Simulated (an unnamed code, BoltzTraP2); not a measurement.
## Strain and the band edges of MgSnS2 (invented, CuAu-ordered zincblende type)

Aim: how do the band edges of MgSnS2 (invented, CuAu-ordered zincblende type) move and split under small strains? The cell was relaxed beforehand at this level; its volume lies 19.0 % over that of the starting entry.

Program: the unnamed code. Level of theory: DFT LDA, scalar-relativistic, plane waves, PAW. Results are calculated unless marked as measured.

## 1. The structure

Symmetry: P-4m2, No. 115, tetragonal system. Conventional cell: a = 4.124 Å, b = 4.124 Å, c = 6.258 Å, α = 90.00°, β = 90.00°, γ = 90.00°. Mg has 4 S at 2.44 Å nearest. Nearest to Sn lie 4 S at 2.75 Å. Nearest to S lie 2 Mg at 2.44 Å and 2 Sn at 2.75 Å. Farther neighbours and most contacts between anions are not listed.

## 2. Tight relaxation

The runs that follow take small differences, which need a base closer to rest than an ordinary relaxation gives.

input.yaml reads:

```yaml
crystal:
  lattice:
    - [4.1242587414, 0.0, 0.0]
    - [0.0, 4.1242587414, 0.0]
    - [0.0, 0.0, 6.2576563904]
  atoms:
    - { symbol: Mg, position: [0.0, 0.0, 0.0] }
    - { symbol: Sn, position: [0.5, 0.5, 0.5] }
    - { symbol: S, position: [0.0, 0.5, 0.2096051207] }
    - { symbol: S, position: [0.5, 0.0, 0.7903948793] }
kpoints:
  mp_grid: { grid: [8, 8, 6] }
hamiltonian:
  xc: lda
scf:
  occupations: { method: gaussian, width: 0.01 }
output:
  forces: true
  stress: true
  eigenvalues: true
relax:
  adjacent_minimum: "off"
  f_tol: 0.001
  max_steps: 60
  cell: { stress_tol: 0.01 }
```

On the command line:

```bash
$ dft run input.yaml --threads 2 --pin off --max-ram 5120MiB --backend cpu --events-out ev --progress --plain --runs-dir out
```

Numbers of over 12 decimals in the logs are rounded to 6 here.

The program printed:

```text
Engine: dft, x86_64-unknown-linux-gnu
Pseudopotentials: kind: paw
Pseudopotential: Mg, paw, valence charge 10, recommended cutoff 420 eV (normal), Mg.paw
Pseudopotential: Sn, paw, valence charge 14, recommended cutoff 420 eV (normal), Sn.paw
Pseudopotential: S, paw, valence charge 6, recommended cutoff 420 eV (normal), S.paw
Functional definition: SPW92
  exchange = slater_x
  correlation = pw_c
[...]
F+E_penalty+E_count = -9522.98859387 eV   max|allowed force component| = 1.995e-4 eV/Å   (the final SCF, on the basis selected at the relaxed cell)
  cell:  # Å, volume = 106.4397 Å³
    - [4.1242587414, 0.0, 0.0]
    - [0.0, 4.1242587414, 0.0]
    - [0.0, 0.0, 6.2576563904]
  atoms:
    - { symbol: Mg, position: [0.0, 0.0, 0.0] }
    - { symbol: Sn, position: [0.5, 0.5, 0.500000] }
    - { symbol: S, position: [0.0, 0.5, 0.209605] }
    - { symbol: S, position: [0.5, 0.0, 0.790395] }
[key lines of the parts left out:]
SCF converged after 6 iterations
Free energy (F): -9522.988594 eV
Fermi energy:    5.702141 eV
P = ⅓ Tr σ = 0.0011 GPa (0.011 kbar)
```

The job ended after 4.8 s (2 threads of AMD EPYC 9R45, shared host; peak memory 0.46 GiB; 9.3 s of CPU time).

Little changed from the start: no atom moved by 0.005 Å and no cell edge by 0.1 %.

This step gave:

```yaml
free_energy: -9522.9886 eV
pressure: 0.001099 GPa
energy_per_atom: -2380.7471 eV
volume_per_atom: 26.61 Å³
vbm_k: -0.5, -0.5, -0.5
cbm_k: -0.5, -0.5, 0
gap_on_the_ground_state_mesh: 0.2255 eV
direct_gap_on_the_ground_state_mesh: 1.095 eV
```

## 3. Effective masses

Central differences along 13 directions give the curvature at each extremum. Two step lengths are used, which the caption names.

input.yaml, the sections that differ from step 2:

```yaml
scf:
  occupations: { method: gaussian, width: 0.01 }
  n_extra_bands: 10
output:
  eigenvalues: true
  eigenstates:
    kpoints:
      - [-0.5, -0.5, 0.0]
      - [-0.494748831, -0.5, 0.0]
      - [-0.5, -0.494748831, 0.0]
      - [-0.5, -0.5, 0.007967496]
      - [-0.496286863, -0.496286863, 0.0]
      - [-0.496286863, -0.503713137, 0.0]
      - [-0.496286863, -0.5, 0.00563387]
      - [-0.496286863, -0.5, -0.00563387]
      [... 257 more points cut here ...]
checkpoint:
  read: start.run
  write: ck
  compress: false
  write_wavefunctions: false
  write_every: 100000
# crystal, kpoints, hamiltonian: as in step 2
# relax: removed
```

The program printed:

```text
[...]
Crystal: 4 atoms, lattice volume = 106.440 Å³
Basis set: ecut = 420 eV, 2077 PW (Γ)
Bands: 28, of which v1, the nominal top of the filled ones, is band 18 counted from 1 (17 counted from 0)
Symmetry: 8 space group operations
[...]
k-points: 60 of 384 (time reversal used)
[...]
--- Band table (eV; the first three rows and the last of 60) ---
  k-point 0: bands = [... 14 lower, 2.7389, 3.3584, 3.3584, 3.4915, 6.6012, 7.9178, 8.1904, 8.1904, ... 6 higher]
  k-point 1: bands = [... 14 lower, 2.2757, 3.2561, 3.2561, 4.0165, 6.6248, 7.9912, 8.3119, 8.3119, ... 6 higher]
  k-point 2: bands = [... 14 lower, 2.4174, 3.0048, 3.0048, 4.7610, 6.5188, 8.1650, 8.5696, 8.5696, ... 6 higher]
  k-point 59: bands = [... 14 lower, 1.5873, 1.5873, 1.9021, 5.5896, 7.2431, 7.2431, 9.2620, 9.4292, ... 6 higher]
[key lines of the parts left out:]
SCF converged after 3 iterations
Free energy (F): -9522.988594 eV
Fermi energy:    5.702142 eV
```

Elapsed: 9.9 s, on 2 threads; peak memory 0.65 GiB; 20 s of CPU time.

This step gave:

| Property | Result |
| --- | --- |
| gap | 0.2255 eV |
| least direct gap at the extrema | 1.095 eV |

Principal masses from central differences at 0.008 and 0.03 1/Å; none where several bands meet, where no mass tensor could be fitted or where the gap at the point is too small for a parabola. Band extrema:

| band | point | k1 | k2 | k3 | valleys in the zone | degeneracy | E - E_VBM (eV) | direct gap there (eV) | m1 (m_e) | m2 (m_e) | m3 (m_e) | DOS mass of one valley (m_e) | conductivity mass (m_e) | non-parabolicity (1/eV) |
| --- | --- | --- | --- | --- | --- | --- | --- | --- | --- | --- | --- | --- | --- | --- |
| conduction | M | -0.5 | -0.5 | 0 | 1 | 2 | 0.2255 | 1.598 | - | - | - | - | - | - |
| conduction | Z | 0 | 0 | -0.5 | 1 | 1 | 0.7034 | 1.095 | 0.274 | 0.283 | 0.283 | 0.28 | 0.28 | - |
| conduction | R | 0 | -0.5 | -0.5 | 2 | 1 | 0.891 | 2.603 | 0.447 | 0.626 | 0.677 | 0.574 | 0.565 | - |
| valence | A | -0.5 | -0.5 | -0.5 | 1 | 1 | 0 | 1.653 | 0.253 | 0.859 | 0.859 | 0.571 | 0.477 | - |
| valence | (0.06,-0.5,0) | 0.0573 | -0.5 | 0 | 4 | 1 | -0.2134 | 1.861 | 0.293 | 1.09 | 2.17 | 0.886 | 0.627 | - |

The refined gap is 0.226 eV, within a few meV of the value on the ground-state mesh.

## 4. Strained cell: uniform, +0.5 %

Uniform scaling of the cell gives the volume potentials and the stiffness against it.

The cell differs from the one that the last finished run ended in (a 4.124 → 4.145 Å, b 4.124 → 4.145 Å, c 6.258 → 6.289 Å).

input.yaml reads:

```yaml
crystal:
  lattice:
    - [4.1448800351, 0.0, 0.0]
    - [0.0, 4.1448800351, 0.0]
    - [0.0, 0.0, 6.2889446724]
  atoms:
    - { symbol: Mg, position: [0.0, 0.0, 0.0] }
    - { symbol: Sn, position: [0.5, 0.5, 0.5] }
    - { symbol: S, position: [0.0, 0.5, 0.2096051207] }
    - { symbol: S, position: [0.5, 0.0, 0.7903948793] }
kpoints:
  mp_grid: { grid: [8, 8, 6] }
hamiltonian:
  xc: lda
scf:
  occupations: { method: gaussian, width: 0.01 }
  n_extra_bands: 8
output:
  forces: true
  stress: true
  eigenvalues: true
  eigenstates:
    kpoints:
      - [0.5, 0.5, 0.0]
      - [0.0, 0.0, 0.5]
      - [0.0, 0.5, 0.5]
      - [0.5, 0.0, 0.5]
      - [0.5, 0.5, 0.5]
  write_potential: true
  volumetric_format: npy
relax:
  adjacent_minimum: "off"
  f_tol: 0.002
  max_steps: 30
```

The program printed:

```text
[...]
k-point 59: bands = [... 14 lower, 1.4892, 1.4892, 1.7985, 5.4021, 7.0822, 7.0822, 9.0974, 9.2701, ... 4 higher]
--- Relaxed structure (3 steps of the walk, 3 accepted, 0 SCFs on fresh bases) ---
  F+E_penalty+E_count = -9522.98491883 eV   max|allowed force component| = 1.637e-3 eV/Å
  atoms:
    - { symbol: Mg, position: [0, 0.0, 0.0] }
    - { symbol: Sn, position: [0.5, 0.5, 0.500000] }
    - { symbol: S, position: [0, 0.5, 0.209978] }
    - { symbol: S, position: [0.5, 0.0, 0.790022] }
[key lines of the parts left out:]
SCF converged after 2 iterations
Free energy (F): -9522.984919 eV
Fermi energy:    5.544595 eV
P = ⅓ Tr σ = -0.7251 GPa (-7.251 kbar)
```

The job ended after 6.2 s (2 threads; peak memory 0.48 GiB; 12 s of CPU time).

No atom moved by 0.005 Å in the relaxation.

From the run's Fermi level; bands 1 to 18 are filled. Levels at the listed points:

| k1 | k2 | k3 | band 16 (eV) | band 17 (eV) | band 18 (eV) | band 19 (eV) | band 20 (eV) | band 21 (eV) |
| --- | --- | --- | --- | --- | --- | --- | --- | --- |
| 0.5 | 0.5 | 0 | -3.806 | -3.441 | -1.472 | 0.1427 | 0.1427 | 2.977 |
| 0 | 0 | 0.5 | -2.898 | -2.898 | -0.5321 | 0.5827 | 2.582 | 2.972 |
| 0 | 0.5 | 0.5 | -2.763 | -2.664 | -1.828 | 0.7735 | 2.502 | 2.926 |
| 0.5 | 0 | 0.5 | -2.763 | -2.664 | -1.828 | 0.7735 | 2.502 | 2.926 |
| 0.5 | 0.5 | 0.5 | -4.055 | -3.746 | -0.1425 | 1.538 | 1.538 | 3.553 |

The pressure is -0.73 GPa.

## 5. Strained cell: uniform, -0.5 %

The opposite sign, so that central differences cancel the even orders.

The cell differs from the one that the last finished run ended in (a 4.145 → 4.104 Å, b 4.145 → 4.104 Å, c 6.289 → 6.226 Å).

input.yaml, as its differences from that of step 4:

```diff
@@ -2,5 +2,5 @@
   lattice:
-    - [4.1448800351, 0.0, 0.0]
-    - [0.0, 4.1448800351, 0.0]
-    - [0.0, 0.0, 6.2889446724]
+    - [4.1036374477, 0.0, 0.0]
+    - [0.0, 4.1036374477, 0.0]
+    - [0.0, 0.0, 6.2263681084]
   atoms:
```

The program printed:

```text
[...]
Crystal: 4 atoms, lattice volume = 104.851 Å³
Basis set: ecut = 420 eV, 2053 PW (Γ)
Bands: 26, of which v1, the nominal top of the filled ones, is band 18 counted from 1 (17 counted from 0)
Symmetry: 8 space group operations
[...]
k-points: 60 of 384 (time reversal used)
[...]
k-point 59: bands = [... 14 lower, 1.6874, 1.6874, 2.0079, 5.7815, 7.4069, 7.4069, 9.4290, 9.5909, ... 4 higher]
--- Relaxed structure (2 steps of the walk, 2 accepted, 0 SCFs on fresh bases) ---
  F+E_penalty+E_count = -9522.98478711 eV   max|allowed force component| = 1.394e-3 eV/Å
  atoms:
    - { symbol: Mg, position: [0, 0.0, 0] }
    - { symbol: Sn, position: [0.5, 0.5, 0.500000] }
    - { symbol: S, position: [0, 0.5, 0.209255] }
    - { symbol: S, position: [0.5, 0.0, 0.790745] }
[key lines of the parts left out:]
SCF converged after 4 iterations
Free energy (F): -9522.984787 eV
Fermi energy:    5.863088 eV
P = ⅓ Tr σ = 0.7763 GPa (7.763 kbar)
```

Wall time 4.6 s (2 threads); peak memory 0.47 GiB.

Hardly anything moved in the relaxation; the energy changed by under 0.2 meV an atom.

From the run's Fermi level; bands 1 to 18 are filled. Levels at the listed points:

| k1 | k2 | k3 | band 16 (eV) | band 17 (eV) | band 18 (eV) | band 19 (eV) | band 20 (eV) | band 21 (eV) |
| --- | --- | --- | --- | --- | --- | --- | --- | --- |
| 0.5 | 0.5 | 0 | -3.911 | -3.537 | -1.497 | 0.082 | 0.082 | 2.945 |
| 0 | 0 | 0.5 | -2.975 | -2.975 | -0.4757 | 0.5983 | 2.558 | 3.042 |
| 0 | 0.5 | 0.5 | -2.835 | -2.731 | -1.821 | 0.783 | 2.535 | 2.969 |
| 0.5 | 0 | 0.5 | -2.835 | -2.731 | -1.821 | 0.783 | 2.535 | 2.969 |
| 0.5 | 0.5 | 0.5 | -4.176 | -3.855 | -0.0816 | 1.544 | 1.544 | 3.566 |

The pressure is 0.78 GPa.

## 6. Strained cell: along x, +0.5 %

A stretch along x gives the potentials and stresses for that axis.

The cell differs from the one that the last finished run ended in (a 4.104 → 4.145 Å, b 4.104 → 4.124 Å, c 6.226 → 6.258 Å).

input.yaml, as its differences from that of step 5:

```diff
@@ -2,5 +2,5 @@
   lattice:
-    - [4.1036374477, 0.0, 0.0]
-    - [0.0, 4.1036374477, 0.0]
-    - [0.0, 0.0, 6.2263681084]
+    - [4.1448800351, 0.0, 0.0]
+    - [0.0, 4.1242587414, 0.0]
+    - [0.0, 0.0, 6.2576563904]
   atoms:
```

The program printed:

```text
[...]
Crystal: 4 atoms, lattice volume = 106.972 Å³
Basis set: ecut = 420 eV, 2085 PW (Γ)
Bands: 26, of which v1, the nominal top of the filled ones, is band 18 counted from 1 (17 counted from 0)
Symmetry: 4 space group operations
[...]
k-points: 100 of 384 (time reversal used)
[...]
k-point 99: bands = [... 14 lower, 1.5508, 1.5586, 1.8683, 5.5357, 7.1866, 7.2129, 9.2198, 9.3796, ... 4 higher]
--- Relaxed structure (4 steps of the walk, 3 accepted, 0 SCFs on fresh bases) ---
  F+E_penalty+E_count = -9522.98811303 eV   max|allowed force component| = 9.295e-5 eV/Å
  atoms:
    - { symbol: Mg, position: [0, 0, -0.000323085] }
    - { symbol: Sn, position: [0.5, 0.500000, 0.499575] }
    - { symbol: S, position: [0, 0.500000, 0.210000] }
    - { symbol: S, position: [0.5, 0, 0.790748] }
[key lines of the parts left out:]
SCF converged after 5 iterations
Free energy (F): -9522.988113 eV
Fermi energy:    5.650667 eV
P = ⅓ Tr σ = -0.2344 GPa (-2.344 kbar)
```

Wall time 15 s (2 threads); peak memory 0.55 GiB; 29 s of CPU time.

Hardly anything moved in the relaxation; the energy changed by under 0.2 meV an atom.

From the run's Fermi level; bands 1 to 18 are filled. Levels at the listed points:

| k1 | k2 | k3 | band 16 (eV) | band 17 (eV) | band 18 (eV) | band 19 (eV) | band 20 (eV) | band 21 (eV) |
| --- | --- | --- | --- | --- | --- | --- | --- | --- |
| 0.5 | 0.5 | 0 | -3.836 | -3.471 | -1.478 | 0.1149 | 0.1327 | 2.971 |
| 0 | 0 | 0.5 | -2.947 | -2.914 | -0.5156 | 0.5843 | 2.572 | 2.98 |
| 0 | 0.5 | 0.5 | -2.808 | -2.706 | -1.834 | 0.7818 | 2.492 | 2.933 |
| 0.5 | 0 | 0.5 | -2.781 | -2.683 | -1.816 | 0.7924 | 2.52 | 2.945 |
| 0.5 | 0.5 | 0.5 | -4.092 | -3.782 | -0.1149 | 1.536 | 1.562 | 3.569 |

## 7. Strained cell: along x, -0.5 %

The same strain reversed: the difference of the two runs gives the linear term.

The cell differs from the one that the last finished run ended in (a 4.145 → 4.104 Å).

input.yaml, as its differences from that of step 6:

```diff
@@ -2,3 +2,3 @@
   lattice:
-    - [4.1448800351, 0.0, 0.0]
+    - [4.1036374477, 0.0, 0.0]
     - [0.0, 4.1242587414, 0.0]
```

The program printed:

```text
[...]
Crystal: 4 atoms, lattice volume = 105.907 Å³
Basis set: ecut = 420 eV, 2069 PW (Γ)
Bands: 26, of which v1, the nominal top of the filled ones, is band 18 counted from 1 (17 counted from 0)
Symmetry: 4 space group operations
[...]
k-points: 100 of 384 (time reversal used)
[...]
k-point 99: bands = [... 14 lower, 1.6164, 1.6241, 1.9362, 5.6440, 7.2731, 7.3005, 9.3049, 9.4614, ... 4 higher]
--- Relaxed structure (4 steps of the walk, 3 accepted, 0 SCFs on fresh bases) ---
  F+E_penalty+E_count = -9522.98812524 eV   max|allowed force component| = 5.021e-5 eV/Å
  atoms:
    - { symbol: Mg, position: [0.0, 0.0, 0.000340245] }
    - { symbol: Sn, position: [0.5, 0.5, 0.500433] }
    - { symbol: S, position: [0.0, 0.5, 0.209211] }
    - { symbol: S, position: [0.5, 0.0, 0.790015] }
[key lines of the parts left out:]
SCF converged after 5 iterations
Free energy (F): -9522.988125 eV
Fermi energy:    5.745409 eV
P = ⅓ Tr σ = 0.2409 GPa (2.409 kbar)
```

The job ended after 15 s (2 threads; peak memory 0.55 GiB; 29 s of CPU time).

No atom moved by 0.005 Å in the relaxation.

From the run's Fermi level; bands 1 to 18 are filled. Levels at the listed points:

| k1 | k2 | k3 | band 16 (eV) | band 17 (eV) | band 18 (eV) | band 19 (eV) | band 20 (eV) | band 21 (eV) |
| --- | --- | --- | --- | --- | --- | --- | --- | --- |
| 0.5 | 0.5 | 0 | -3.865 | -3.498 | -1.483 | 0.1014 | 0.1198 | 2.961 |
| 0 | 0 | 0.5 | -2.949 | -2.916 | -0.4851 | 0.6069 | 2.575 | 3.014 |
| 0 | 0.5 | 0.5 | -2.78 | -2.679 | -1.807 | 0.7837 | 2.556 | 2.973 |
| 0.5 | 0 | 0.5 | -2.808 | -2.703 | -1.825 | 0.7727 | 2.527 | 2.959 |
| 0.5 | 0.5 | 0.5 | -4.121 | -3.809 | -0.1014 | 1.528 | 1.555 | 3.559 |

## 8. Strained cell: along z, +0.5 %

A stretch along z gives the potentials and stresses for that axis.

The cell differs from the one that the last finished run ended in (a 4.104 → 4.124 Å, c 6.258 → 6.289 Å).

input.yaml, as its differences from that of step 7:

```diff
@@ -2,5 +2,5 @@
   lattice:
-    - [4.1036374477, 0.0, 0.0]
+    - [4.1242587414, 0.0, 0.0]
     - [0.0, 4.1242587414, 0.0]
-    - [0.0, 0.0, 6.2576563904]
+    - [0.0, 0.0, 6.2889446724]
   atoms:
```

The program printed:

```text
[...]
Crystal: 4 atoms, lattice volume = 106.972 Å³
Basis set: ecut = 420 eV, 2085 PW (Γ)
Bands: 26, of which v1, the nominal top of the filled ones, is band 18 counted from 1 (17 counted from 0)
Symmetry: 8 space group operations
[...]
k-points: 60 of 384 (time reversal used)
[...]
k-point 59: bands = [... 14 lower, 1.5538, 1.5538, 1.8655, 5.5086, 7.1682, 7.1682, 9.1819, 9.3514, ... 4 higher]
--- Relaxed structure (3 steps of the walk, 3 accepted, 0 SCFs on fresh bases) ---
  F+E_penalty+E_count = -9522.98806566 eV   max|allowed force component| = 1.429e-3 eV/Å
  atoms:
    - { symbol: Mg, position: [0, 0, 0] }
    - { symbol: Sn, position: [0.5, 0.5, 0.500000] }
    - { symbol: S, position: [0, 0.5, 0.209938] }
    - { symbol: S, position: [0.5, 0, 0.790062] }
[key lines of the parts left out:]
SCF converged after 2 iterations
Free energy (F): -9522.988066 eV
Fermi energy:    5.638128 eV
P = ⅓ Tr σ = -0.2712 GPa (-2.712 kbar)
```

It took 6.2 s on 2 threads; peak memory 0.47 GiB.

From the run's Fermi level; bands 1 to 18 are filled. Levels at the listed points:

| k1 | k2 | k3 | band 16 (eV) | band 17 (eV) | band 18 (eV) | band 19 (eV) | band 20 (eV) | band 21 (eV) |
| --- | --- | --- | --- | --- | --- | --- | --- | --- |
| 0.5 | 0.5 | 0 | -3.835 | -3.467 | -1.478 | 0.1298 | 0.1298 | 2.967 |
| 0 | 0 | 0.5 | -2.9 | -2.9 | -0.5023 | 0.6053 | 2.585 | 3.006 |
| 0 | 0.5 | 0.5 | -2.763 | -2.661 | -1.82 | 0.7646 | 2.538 | 2.953 |
| 0.5 | 0 | 0.5 | -2.763 | -2.661 | -1.82 | 0.7646 | 2.538 | 2.953 |
| 0.5 | 0.5 | 0.5 | -4.084 | -3.773 | -0.1295 | 1.53 | 1.53 | 3.544 |

[end of part 1 of 2]

[Launcher and loader lines and one remark on files are left out of these logs.]

[Logs are printed without paths, hosts, clocks, repeated set-up lines and the standing remarks that a program may print on its own settings, such as how far it seeks lower states.]

[Hosts, paths, dates, database ids (printed as entryN), source tags and the programs' standing remarks are cut or masked in the printed files.]
